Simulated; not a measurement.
# BeS (model cell, started as NiAs type), mode at Γ of 176.6i cm⁻¹, pattern of space group no. 186: energy from the parent against largest atomic shift, fitted and tested on a withheld row

System: BeS (model cell, started as NiAs type), mode at Γ of 176.6i cm⁻¹, pattern of space group no. 186, 2 Be and 2 S in the cell. Cell as run: a = 3.271, b = 3.271, c = 5.207 Å, angles 90.0, 90.0, 120.0°, 4 atoms. From the study “BeS (model cell, started as NiAs type): following an unstable mode”.

Method: DFT PBEsol, scalar-relativistic, plane waves, PAW; PAW set soft_1. Settings shared by all rows: cutoff 420 eV. Each path keeps the symmetry of its pattern, so a lower phase may lie along a pattern not tried. An optical mode within 15 cm⁻¹ of zero is at the mercy of small errors in the force constants, and even its sign is uncertain. The starting cell was built on a prototype and not taken from a measurement, so the phase need not exist.

Computed values, one withheld:

```csv
largest atomic shift (Å),energy from the parent (meV/atom)
0,0.00
0.04,-0.52
0.08,-1.99
0.14,-5.33
0.22,-9.47
0.32,-8.35
0.45,?
```

**Question.** Fit the rows given and predict the energy from the parent at largest atomic shift = 0.45 Å.

**Law.** Measured from the parent, where it is zero, the energy is expanded in even powers of the amplitude, as for a mode whose two signs are alike. In symbols, E = c2 u² + c4 u⁴ + c6 u⁶, with energy from the parent in meV/atom.

**Fit.** Least squares on 5 rows gives c2 = -330.114, c4 = 3092.28 and c6 = -6492.52.

```csv
largest atomic shift (Å),computed,fit,computed − fit
0.04,-0.52,-0.520,0.000
0.08,-1.99,-1.988,-0.002
0.14,-5.33,-5.331,0.001
0.22,-9.47,-9.470,0.000
0.32,-8.35,-8.350,0.000
```

The quadratic term is negative, so the parent is unstable along this mode; the fit's minimum lies at u = 0.261 Å, 10.2 meV/atom down.

**Prediction.** At largest atomic shift = 0.45 Å the law predicts 6.042 meV/atom. The computed value is 12.28 meV/atom, 6.238 above the prediction (103.2 % of it). The row lies beyond the fitted rows, so this is an extrapolation. The miss is 5500 times the rms residual of the fit, 0.001.

So the prediction fails: the law follows the fitted rows but not this one.

Wall times in the study that this comes from, which may hold more runs than are used here (PBEsol, BeS, 4 atoms, cutoff 420 eV), all on 4 threads of Arm Neoverse V2, shared host:

| run | k-mesh | q-mesh | runs | wall time |
| --- | --- | --- | --- | --- |
| SCF | 6×6×4 | – | 1 | 0.31 s |
| cell relaxation | 9×9×4 | – | 1 | 1.7 s |
| cell relaxation | 9×9×6 | – | 2 | 1.3 to 1.8 s each |
| DFPT phonons and Raman tensors | 9×9×6 | – | 1 | 1.8 min |
| cell relaxation | 12×12×8 | – | 1 | 2.8 s |
| DFPT phonons and Raman tensors | 12×12×8 | – | 1 | 98 s |
| DFPT phonons | 12×12×8 | 3×3×2 | 1 | 2.4 min |
| SCF | 12×12×8 | – | 7 | 0.72 to 1.4 s each |

[Logs are printed without paths, hosts, clocks, repeated set-up lines and the standing remarks that a program may print on its own settings, such as how far it seeks lower states.]

[Hosts, paths, dates, database ids (printed as entryN), source tags and the programs' standing remarks are cut or masked in the printed files.]
